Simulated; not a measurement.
# From PBE to G0W0: BiB2As (ordered alloy, started on the zincblende lattice) (R3m)

Wanted: the fundamental gap of BiB2As (ordered alloy, started on the zincblende lattice) (R3m) with a many-body correction, and what it costs.

Program: an electronic-structure code. Level of theory: PBE, then G0W0 on it, plane waves, PAW. Results are calculated unless marked as measured.

**1. The starting structure**

It takes space group R3m (No. 160, trigonal). The conventional cell has a = 3.540 Å, b = 3.540 Å, c = 17.342 Å, α = 90.00°, β = 90.00°, γ = 120.00°. Nearest to As lie 4 B at 2.17 Å. B has 3 As at 2.17 Å and 1 Bi at 2.17 Å nearest. Nearest to Bi lie 4 B at 2.17 Å. B has 3 Bi at 2.17 Å and 1 As at 2.17 Å nearest. It derives from As1B2Bi1. Farther neighbours are not listed.

The start is a generated structure, not a measured one. Spin-orbit coupling is left out unless a step names it. The default PAW set here is soft_2. Its files were made with PBE.

**2. Relaxing the structure**

Gaps follow bond lengths, so the structure is brought to rest first.

This step: DFT, PBE, plane waves, PAW.

input.yaml reads:

```yaml
crystal:
  lattice:
    - [1.7700012881, 1.0219107202, 5.7808]
    - [-1.7700012881, 1.0219107202, 5.7808]
    - [0.0, -2.0438214403, 5.7808]
  atoms:
    - { symbol: As, position: [0.0, 0.0, 0.0] }
    - { symbol: B, position: [0.625, 0.625, 0.625] }
    - { symbol: Bi, position: [0.5, 0.5, 0.5] }
    - { symbol: B, position: [0.125, 0.125, 0.125] }
kpoints:
  mp_grid: { grid: [8, 8, 8] }
hamiltonian:
  xc: pbe
scf:
  occupations: { method: fermi_dirac, width: 0.02 }
relax:
  f_tol: 0.01
  max_steps: 100
  cell: {}
```

Started as:

```bash
dft run input.yaml --threads 4 --pin off --max-ram 17510MiB --backend cpu --events-out ev --progress --plain --runs-dir out
```

Numbers of over 12 decimals in the logs are rounded to 6 here.

What it wrote:

```text
basis.fft_grid_basis auto: the FFT boxes are laid along the combinations [[1, 0, -1], [0, 1, -1], [0, 0, 1]] of the cell's own vectors, 3.540, 3.540 and 6.131 Å long. The dense box has 24×24×45 points. Along the cell's own vectors, as sized, it would have 45×45×45, 3.52 times as many. Of the 6 symmetry operations that the crystal satisfies within crystal.symmetry.tolerance (time reversal apart; of a slab, those that  [...]
Engine: dft, aarch64-unknown-linux-gnu
Pseudopotentials: kind: paw
Pseudopotential: As, paw, valence charge 15, recommended cutoff 420 eV (normal), As.paw
Pseudopotential: B, paw, valence charge 3, recommended cutoff 420 eV (normal), B.paw
Pseudopotential: Bi, paw, valence charge 15, recommended cutoff 420 eV (normal), Bi.paw
Functional definition: PBE
  parameter kappa = 0.804
  parameter beta = 0.066725
  exchange = pbe_x(kappa = kappa, mu = beta*pi^2/3)
  correlation = pbe_c(beta = beta)
Crystal: 4 atoms, lattice volume = 62.737 Å³
Basis set: ecut = 420 eV, 1219 PW (Γ), FFT grids on a1−a3, a2−a3, a3, exchange–correlation on 48×48×90 points (8 copies of the dense FFT grid, shifted against one another)
Bands: 22, of which v1, the nominal top of the filled ones, is band 18 counted from 1 (17 counted from 0)
Symmetry: 6 space group operations
Space group: R3m (ITA 160), of the structure as read, at distance tolerance 4.0e-5 Å
k-points: 65 of 512 (time reversal used)
Non-local potential: As, projectors of the file, l = 0: 2, l = 1: 2, l = 2: 3, l = 3: 1
Non-local potential: B, projectors of the file, l = 0: 2, l = 1: 2, l = 2: 1
Non-local potential: Bi, projectors of the file, l = 0: 2, l = 1: 2, l = 2: 2, l = 3: 2
PAW form: soft (Blöchl's): semilocal exchange-correlation on the pseudo side does not see the compensation charge
PAW one-centre angular grid: As, 590 points (default); XC on 64 Gauss nodes
PAW one-centre angular grid: B, 110 points (default); XC on 64 Gauss nodes
PAW one-centre angular grid: Bi, 590 points (default); XC on 64 Gauss nodes
Initial density: superposition of atomic densities (neutral atoms: chi_scale 0, normalization atom), corrected by the library's trained network
Initial wavefunctions: pseudopotential atomic-orbital guess
Functional: x = pbe(κ = 0.804, μ = 0.219515), c = pbe(β = 0.066725)
SCF iter   1: F=—  HF=-17561.825221 eV  |F-HF|=—  |Δ(HF+E_count)|=         —  Δρ=2.42e-3  dr2=1.31e-2  ethr=1.77e-3  ⟨swp⟩=6.2  Hψ=7123  notcnv=0
preconditioner: auto → none  [insulator: Δε(μ)=0.722 eV  Ē_g=16.363 eV  σ=0.020 eV  W_gap=1.00  n_scr=16 (ndim 8)  ℏωp=23.9 eV  f_vac=0.001  D(μ)=0.00/eV (n_scr^D=0)  ε∞_Penn≈3.1]
SCF iter   2: F=—  HF=-17561.823089 eV  |F-HF|=—  |Δ(HF+E_count)|=   2.13e-3  Δρ=2.05e-3  dr2=6.78e-3  ethr=3.64e-5  ⟨swp⟩=3.3  Hψ=3304  notcnv=0
SCF iter   3: F=—  HF=-17561.821576 eV  |F-HF|=—  |Δ(HF+E_count)|=   1.51e-3  Δρ=6.76e-4  dr2=1.88e-4  ethr=1.88e-5  ⟨swp⟩=2.5  Hψ=2071  notcnv=0
SCF iter   4: F=—  HF=-17561.821663 eV  |F-HF|=—  |Δ(HF+E_count)|=   8.70e-5  Δρ=3.47e-4  dr2=3.62e-5  ethr=5.22e-7  ⟨swp⟩=2.4  Hψ=2006  notcnv=0
SCF iter   5: F=—  HF=-17561.821698 eV  |F-HF|=—  |Δ(HF+E_count)|=   3.49e-5  Δρ=7.04e-5  dr2=1.68e-6  ethr=1.01e-7  ⟨swp⟩=2.0  Hψ=1949  notcnv=0
SCF iter   6: F=—  HF=-17561.821701 eV  |F-HF|=—  |Δ(HF+E_count)|=   2.32e-6  Δρ=2.23e-5  dr2=1.74e-7  ethr=4.66e-9  ⟨swp⟩=2.0  Hψ=1950  notcnv=0
SCF iter   7: F=-17561.821701 eV  HF=-17561.821701 eV  |F-HF|=1.64e-8  |Δ(HF+E_count)|=   3.12e-7  Δρ=5.08e-6  dr2=1.23e-8  ethr=2.78e-10  ⟨swp⟩=5.0  Hψ=5442  notcnv=0
SCF 1 converged in 7 iterations: F = -17561.821701 eV  dr2 = 1.23e-8
  greatest PAW one-centre occupation: 0.999 electrons in one spin orbital (limit 2), on the As atom at site 0 (counted from 0), in its partial waves of l = 2
relax step   1: F+E_penalty+E_count = -17561.82170102 eV  Δ(F+E_penalty+E_count) = +0.000e0 eV  max|allowed force component| = 2.672e0 eV/Å  Δτ_max = 0.0000 Å  P = +14.300 GPa  Ω = 62.737 Å³  (7 SCF iters, dr2 threshold 1.00e-7 eV, accepted)
[... from here on, the SCF cycles and remarks between the steps are left out ...]
relax step   2: F+E_penalty+E_count = -17562.38775641 eV  Δ(F+E_penalty+E_count) = -5.661e-1 eV  max|allowed force component| = 1.076e0 eV/Å  Δτ_max = 0.1736 Å  P = -1.738 GPa  Ω = 70.416 Å³  energy of the carried Pulay correction = -4.647e-3 eV  (9 SCF iters, dr2 threshold 4.00e-7 eV, accepted)
relax step   3: F+E_penalty+E_count = -17562.43807947 eV  Δ(F+E_penalty+E_count) = -5.032e-2 eV  max|allowed force component| = 3.360e-1 eV/Å  Δτ_max = 0.0668 Å  P = -1.067 GPa  Ω = 70.231 Å³  energy of the carried Pulay correction = -4.542e-3 eV  (7 SCF iters, dr2 threshold 4.00e-7 eV, accepted)
relax step   4: F+E_penalty+E_count = -17562.44659153 eV  Δ(F+E_penalty+E_count) = -8.512e-3 eV  max|allowed force component| = 5.000e-2 eV/Å  Δτ_max = 0.0175 Å  P = -0.282 GPa  Ω = 69.511 Å³  energy of the carried Pulay correction = -4.128e-3 eV  (6 SCF iters, dr2 threshold 4.00e-7 eV, accepted)
relax step   5: F+E_penalty+E_count = -17562.44687935 eV  Δ(F+E_penalty+E_count) = -2.878e-4 eV  max|allowed force component| = 2.824e-2 eV/Å  Δτ_max = 0.0039 Å  P = +0.082 GPa  Ω = 69.277 Å³  energy of the carried Pulay correction = -3.992e-3 eV  (5 SCF iters, dr2 threshold 4.00e-7 eV, accepted)
relax step   6: F+E_penalty+E_count = -17562.44703167 eV  Δ(F+E_penalty+E_count) = -1.523e-4 eV  max|allowed force component| = 5.687e-3 eV/Å  Δτ_max = 0.0022 Å  P = +0.018 GPa  Ω = 69.302 Å³  energy of the carried Pulay correction = -4.007e-3 eV  (4 SCF iters, dr2 threshold 2.66e-7 eV, accepted)
relax step   7: F+E_penalty+E_count = -17562.45225343 eV  Δ(F+E_penalty+E_count) = -5.222e-3 eV  max|allowed force component| = 6.148e-3 eV/Å  Δτ_max = 0.0000 Å  P = +0.080 GPa  Ω = 69.302 Å³  stress off target by 8.57e-2 GPa  SCF on the basis re-selected at this cell (its energy is not comparable with the rows above)  (7 SCF iters)
relax step   8: F+E_penalty+E_count = -17562.45223891 eV  Δ(F+E_penalty+E_count) = +1.452e-5 eV  max|allowed force component| = 1.222e-3 eV/Å  Δτ_max = 0.0005 Å  P = +0.005 GPa  Ω = 69.358 Å³  energy of the carried Pulay correction = -3.175e-5 eV  (5 SCF iters, dr2 threshold 1.83e-8 eV, accepted)
relax step   9: F+E_penalty+E_count = -17562.45226910 eV  Δ(F+E_penalty+E_count) = -3.019e-5 eV  max|allowed force component| = 1.216e-3 eV/Å  Δτ_max = 0.0000 Å  P = +0.005 GPa  Ω = 69.358 Å³  stress off target by 5.91e-3 GPa  SCF on the basis re-selected at this cell (its energy is not comparable with the rows above)  (5 SCF iters)
basis re-selected at this cell: Δ(F+E_penalty+E_count) = -3.019e-5 eV, ΔP = +0.000 GPa vs the last step (what re-selecting the basis moved, of the pressure what is left beyond the Pulay correction that the steps carried, after the strain that the cell walked since its last selection, with what the two solves' SCF thresholds leave and, on support functions, any second-order correction that the steps lacked; it is no m [...]
SCF converged after 5 iterations
Free energy (F): -17562.452269 eV
Harris-Foulkes:  -17562.452269 eV  (|F-HF|=1.35e-10)
Internal energy: -17562.452268 eV  (E = F + TS)
E sigma→0 (E₀):  -17562.452269 eV
Entropy (-TS):   -0.000001 eV (-0.000 meV/atom)
Fermi energy:    11.177317 eV
--- Per-component energies (eV) ---
  E_band       = -308.418518
  E_kinetic    = 498.169896
  E_local      = -3328.217380  (includes V_loc(G=0)·N_el)
  E_nonlocal   = -85.729661
  E_hartree    = 1483.670467
  E_xc         = -291.206108
  E_vxc        = -295.700517  (∫ρ·V_xc dr)
  E_paw        = -12659.184853  (= ΣΔE_a)
  E_vpaw       = -64.281495  (= ΣTr[D̂ρ^β])
  E_aug_tail   = -0.000438  (compensation charges beyond the density's cutoff)
  E_ewald      = -3179.954191
  E_smearing   = -0.000001  (= −TS)
  E_closure    = -0.000000  (closes the sum)
  Σ components = -17562.452269   (vs F -17562.452269, Δ=0.00e0)
--- Forces (eV/Å), atoms counted from 1 ---
  atom   1  As    -0.00000000    -0.00000000    -0.00001786
  atom   2  B     -0.00000000    -0.00000000    -0.00121564
  atom   3  Bi    -0.00000000     0.00000000     0.00043328
  atom   4  B      0.00000000     0.00000000     0.00080074
  max |Σ_I F_I| component: 5.21e-7 eV/Å
--- Stress (GPa, compression-positive) ---
        0.005024       0.000000       0.000000
        0.000000       0.005024       0.000000
        0.000000       0.000000       0.005913
  P = ⅓ Tr σ = 0.0053 GPa (0.053 kbar)
--- Relaxed structure (7 steps of the walk, 7 accepted, 2 SCFs on fresh bases) ---
  F+E_penalty+E_count = -17562.45226910 eV   max|allowed force component| = 1.216e-3 eV/Å   (the final SCF, on the basis selected at the relaxed cell)
  cell:  # Å, volume = 69.3581 Å³
    - [1.827536, 1.055129, 5.994798]
    - [-1.827536, 1.055129, 5.994798]
    - [-1.7332128087304215e-17, -2.110257, 5.994798]
  atoms:
    - { symbol: As, position: [0.00182767, 0.00182767, 0.00182767] }
    - { symbol: B, position: [0.632717, 0.632717, 0.632717] }
    - { symbol: Bi, position: [0.499284, 0.499284, 0.499284] }
    - { symbol: B, position: [0.116171, 0.116171, 0.116171] }
```

The job ended after 24 s (4 threads of Arm Neoverse V1, shared host; peak memory 0.48 GiB).

Relaxation path:

| step | energy less that of the first step (eV) | largest force component (eV/Å) | pressure (GPa) | volume (Å³) |
| --- | --- | --- | --- | --- |
| 1 | 0.0000 | 2.6719 | 14.30 | 62.74 |
| 2 | -0.5661 | 1.0757 | -1.74 | 70.42 |
| 3 | -0.6164 | 0.3360 | -1.07 | 70.23 |
| 4 | -0.6249 | 0.0500 | -0.28 | 69.51 |
| 5 | -0.6252 | 0.0282 | 0.08 | 69.28 |
| 6 | -0.6253 | 0.0057 | 0.02 | 69.30 |
| 7* | -0.6306 | 0.0061 | 0.08 | 69.30 |
| 8 | -0.6305 | 0.0012 | 0.01 | 69.36 |
| 9* | -0.6306 | 0.0012 | 0.01 | 69.36 |

Relaxation steps marked * repeat the geometry before them on a plane-wave basis chosen anew for their cell, so energy and pressure can jump there.

Forces are held to the 6 operations that the run works with; a distortion that breaks them can't arise in this run.

| conventional cell, symmetrised | before | after | change |
| --- | --- | --- | --- |
| a (Å) | 3.540 | 3.655 | +3.3 % |
| b (Å) | 3.540 | 3.655 | +3.3 % |
| c (Å) | 17.342 | 17.984 | +3.7 % |
| volume (Å³/atom) | 15.68 | 17.34 | +10.6 % |

The atoms that moved most (Å, as changes of fractional coordinates times the final cell):

| atom | dx | dy | dz | length |
| --- | --- | --- | --- | --- |
| B4 | 0.000 | 0.000 | -0.159 | 0.159 |
| B2 | 0.000 | 0.000 | 0.139 | 0.139 |
| As1 | 0.000 | 0.000 | 0.033 | 0.033 |
| Bi3 | 0.000 | 0.000 | -0.013 | 0.013 |

Final coordinates:

```xyz
4
Lattice="1.8275 1.0551 5.9948 -1.8275 1.0551 5.9948 0.0000 -2.1103 5.9948" Properties=species:S:1:pos:R:3 pbc="T T T"
As    0.0000    0.0000    0.0329
B     0.0000    0.0000   11.3790
Bi    0.0000    0.0000    8.9793
B     0.0000    0.0000    2.0893
```

**3. The PBE band structure**

The cheap functional maps the bands first; the places of the edges decide which points the dearer methods must see.

input.yaml reads:

```yaml
crystal:
  lattice:
    - [1.8275361913, 1.055128512, 5.9947980028]
    - [-1.8275361913, 1.055128512, 5.9947980028]
    - [0.0, -2.110257024, 5.9947980028]
  atoms:
    - { symbol: As, position: [0.0018276711, 0.0018276711, 0.0018276711] }
    - { symbol: B, position: [0.6327170099, 0.6327170099, 0.6327170099] }
    - { symbol: Bi, position: [0.4992844593, 0.4992844593, 0.4992844593] }
    - { symbol: B, position: [0.1161708597, 0.1161708597, 0.1161708597] }
kpoints:
  mp_grid: { grid: [8, 8, 8] }
  band_path:
    path:
      - [[0.0, 0.0, 0.0], [-0.5, -0.5, -0.5], [-0.1875, -0.8125, -0.5]]
      - [[0.1875, -0.5, -0.1875], [0.0, -0.5, 0.0], [0.0, 0.0, 0.0], [0.34375, -0.34375, 0.0]]
      - [[0.0, -0.65625, -0.34375], [0.0, -0.5, -0.5], [0.0, 0.0, 0.0]]
    npoints: 10
hamiltonian:
  xc: pbe
scf:
  occupations: { method: fermi_dirac, width: 0.02 }
  n_extra_bands: 5
output:
  eigenvalues: true
  forces: true
  stress: true
  write_density: true
  write_potential: true
  elf: true
  volumetric_format: npy
```

What it wrote:

```text
[...]
Crystal: 4 atoms, lattice volume = 69.358 Å³
Basis set: ecut = 420 eV, 1347 PW (Γ), FFT grids on a1−a2, a2, −a2+a3, exchange–correlation on 50×90×50 points (8 copies of the dense FFT grid, shifted against one another)
Bands: 23, of which v1, the nominal top of the filled ones, is band 18 counted from 1 (17 counted from 0)
Symmetry: 6 space group operations
[...]
k-points: 65 of 512 (time reversal used)
[...]
SCF iter   1: F=—  HF=-17562.459889 eV  |F-HF|=—  |Δ(HF+E_count)|=         —  Δρ=3.07e-3  dr2=2.64e-2  ethr=1.77e-3  ⟨swp⟩=6.2  Hψ=7189  notcnv=0
[...]
SCF iter   7: F=-17562.452269 eV  HF=-17562.452269 eV  |F-HF|=6.63e-9  |Δ(HF+E_count)|=   3.47e-7  Δρ=4.51e-6  dr2=1.84e-8  ethr=2.78e-10  ⟨swp⟩=13.8  Hψ=11073  notcnv=0
SCF 1 converged in 7 iterations: F = -17562.452269 eV  dr2 = 1.84e-8
[...]
NSCF: frozen V_eff on 73 k-points
SCF converged after 7 iterations
Free energy (F): -17562.452269 eV
[...]
Internal energy: -17562.452268 eV  (E = F + TS)
E sigma→0 (E₀):  -17562.452269 eV
Entropy (-TS):   -0.000001 eV (-0.000 meV/atom)
Fermi energy:    11.177318 eV
[...]
--- Forces (eV/Å), atoms counted from 1 ---
  atom   1  As     0.00000000    -0.00000000     0.00002090
  atom   2  B      0.00000000     0.00000000    -0.00120175
  atom   3  Bi     0.00000000    -0.00000000     0.00039188
  atom   4  B     -0.00000000    -0.00000000     0.00078155
  max |Σ_I F_I| component: 7.42e-6 eV/Å
--- Stress (GPa, compression-positive) ---
        0.004788       0.000000       0.000000
        0.000000       0.004788       0.000000
        0.000000      -0.000000       0.005631
  P = ⅓ Tr σ = 0.0051 GPa (0.051 kbar)
--- Band table (eV; the first three rows and the last of 65) ---
  k-point 0: bands = [... 14 lower, 8.5200, 10.3376, 11.0108, 11.0108, 11.4477, 12.5977, 13.4101, 13.4101, ... 1 higher]
  k-point 1: bands = [... 14 lower, 8.2360, 9.3641, 9.9505, 10.3865, 12.2765, 13.0770, 13.4863, 14.1448, ... 1 higher]
  k-point 2: bands = [... 14 lower, 6.9964, 7.6928, 8.8739, 9.4020, 12.3015, 13.4033, 13.8479, 15.4917, ... 1 higher]
  k-point 64: bands = [... 14 lower, 8.7143, 8.7143, 10.3635, 10.3635, 11.4293, 13.2107, 14.1704, 14.1704, ... 1 higher]
```

Run time: 5.6 s. Hardware: 4 threads; peak memory 0.47 GiB; 21 s of CPU time.

Reading the cycles: dr2 is the Hartree energy of the density residual (eV), the measure of convergence; HF is the Harris–Foulkes estimate of the energy, which meets the free energy F at convergence.

This step gave:

```yaml
pressure: 0.005069 GPa
filled_bands: 18
gap: 0.3511 eV
valence_top_at: Γ
conduction_bottom_at: F
least_direct_gap: 0.4368 eV
```

The gap is indirect, with the least direct gap 0.09 eV higher.

The electronic bands at the labelled points (eV, zero at the top of the highest nominally filled band):

| point | band 15 | band 16 | band 17 | band 18 | band 19 | band 20 | band 21 | band 22 |
| --- | --- | --- | --- | --- | --- | --- | --- | --- |
| Γ | -2.49 | -0.67 | 0.00 | 0.00 | 0.44 | 1.59 | 2.40 | 2.40 |
| halfway | -2.40 | -2.40 | -0.34 | -0.34 | 0.42 | 2.24 | 2.81 | 2.81 |
| T | -2.30 | -2.30 | -0.65 | -0.65 | 0.42 | 2.20 | 3.16 | 3.16 |
| halfway | -4.17 | -3.86 | -2.85 | -2.16 | 1.69 | 2.14 | 2.71 | 3.82 |
| H2 | -5.72 | -5.08 | -3.81 | -3.03 | 1.47 | 2.11 | 4.45 | 4.78 |
| jump to H0 | -5.72 | -5.08 | -3.81 | -3.03 | 1.47 | 2.11 | 4.45 | 4.78 |
| halfway | -5.56 | -5.15 | -3.95 | -3.33 | 2.79 | 2.88 | 3.71 | 4.58 |
| L | -5.08 | -4.49 | -3.89 | -2.59 | 0.88 | 2.27 | 3.73 | 4.51 |
| halfway | -4.01 | -3.32 | -2.14 | -1.61 | 1.29 | 2.39 | 2.84 | 4.48 |
| Γ | -2.49 | -0.67 | 0.00 | 0.00 | 0.44 | 1.59 | 2.40 | 2.40 |
| halfway | -4.67 | -4.18 | -3.20 | -1.30 | 2.20 | 2.79 | 3.26 | 3.94 |
| S0 | -5.90 | -5.00 | -3.92 | -3.05 | 1.34 | 3.00 | 3.69 | 4.75 |
| jump to S2 | -5.90 | -5.00 | -3.92 | -3.05 | 1.34 | 3.00 | 3.69 | 4.75 |
| halfway | -5.16 | -4.05 | -3.30 | -2.43 | 0.78 | 1.95 | 2.27 | 3.55 |
| F | -4.28 | -4.23 | -2.05 | -1.81 | 0.35 | 0.69 | 1.19 | 3.91 |
| halfway | -4.33 | -3.54 | -1.56 | -1.11 | 0.98 | 1.61 | 3.58 | 3.63 |
| Γ | -2.49 | -0.67 | 0.00 | 0.00 | 0.44 | 1.59 | 2.40 | 2.40 |

Electrostatic potential energy in the ac plane of the conventional cell at fractional y = 0.000, with atoms of As and B and Bi within 0.2 Å of it. With pseudopotentials it is smooth inside the atoms' cores, unlike the true potential.

Ten even steps from '_' (-46 eV) to '@' (14 eV), each cell a mean:
```
%%%%####%%@@@@@@@@@@%%**##%%
####%%@@@@@@@@@@@@@@@@@@%%##
__..++%%@@@@@@@@@@@@@@##==__
++**%%%%%%%%%%##%%%%@@%%##++
@@@@@@@@@@%%%%%%%%%%@@@@@@@@
@@@@@@@@@@@@@@@@@@@@@@@@@@@@
@@@@@@@@@@@@@@@@@@@@@@@@@@@@
@@@@@@@@@@@@%%%%%%@@@@@@@@@@
@@@@@@@@@@@@%%%%@@@@@@@@@@@@
@@@@@@@@@@@@@@@@@@@@@@@@@@@@
****##%%@@@@@@@@@@@@@@%%##**
____..==##@@@@@@@@%%##--____
__..::**%%@@@@@@@@@@##==..__
##%%%%@@@@@@@@@@@@@@@@@@%%##
::==##%%@@@@@@@@@@@@@@%%++--
..::**%%@@@@%%%%%%@@@@%%++::
@@@@@@@@@@@@%%%%%%@@@@@@@@@@
@@@@@@@@@@@@@@@@@@@@@@@@@@@@
@@@@@@@@@@@@@@@@@@@@@@@@@@@@
@@@@@@@@@@%%####%%%%@@@@@@@@
@@@@@@@@@@%%%%%%%%%%@@@@@@@@
@@@@@@@@@@@@@@@@@@@@@@@@@@@@
%%%%%%@@@@@@@@@@@@@@@@@@%%%%
@@%%####%%@@@@@@@@@@%%**##@@
```
Columns run along a (3.7 Å; values clipped at the 3rd and 97th percentile), rows up along c (18.0 Å), edges of the conventional cell, whose origin can differ from the input's. Atoms in or near the plane, at fractional coordinates: As at (0.00, 0.00), B at (0.00, 0.37), Bi at (0.00, 0.50), B at (0.00, 0.88).

Valence density in the ac plane of the conventional cell at fractional y = 0.000, with atoms of As and B and Bi within 0.2 Å of it. It is the smooth field of the valence electrons, not physical close to the nuclei.

Ten steps, logarithmic in the rise over the least value, from '_' (0 e/Å³) to '@' (16 e/Å³), each cell a mean:
```
@@%%++--::..____....::--**%%
----::::..__________..::----
::----::::..........::::----
::::::::::::::::::::::::::::
..........::::::::..........
____________......__________
________......::....________
______....::----::::..______
________....::::::....______
__________........__________
==--::::............::::----
####**==::::......::--++####
####++==::..____....::==**##
----::....__________..::::--
----::::......__......::----
::----::::::::::::::::::--::
............................
__________........__________
________..::::::::....______
______..::::------::....____
______....::::::::....______
____________......__________
::::::..................::::
@@%%**--::::......::::==##@@
```
Columns run along a (3.7 Å), rows up along c (18.0 Å), edges of the conventional cell, whose origin can differ from the input's. Atoms in or near the plane, at fractional coordinates: As at (0.00, 0.00), B at (0.00, 0.37), Bi at (0.00, 0.50), B at (0.00, 0.88).

(Part 1 of 2 ends here.)

[Paths, hosts, dates, memory and timing lines, banners, echoed tables and standing remarks are left out of the program output.]

[Logs are printed without paths, hosts, clocks, repeated set-up lines and the standing remarks that a program may print on its own settings, such as how far it seeks lower states.]

[Runs of the session that timed out or met a known fault of the program may be left out.]

[Cells called generated may have been cut or substituted from an entry of the Crystallography Open Database or the Materials Project.]

[Hosts, paths, dates, database ids (printed as entryN), source tags and the programs' standing remarks are cut or masked in the printed files.]
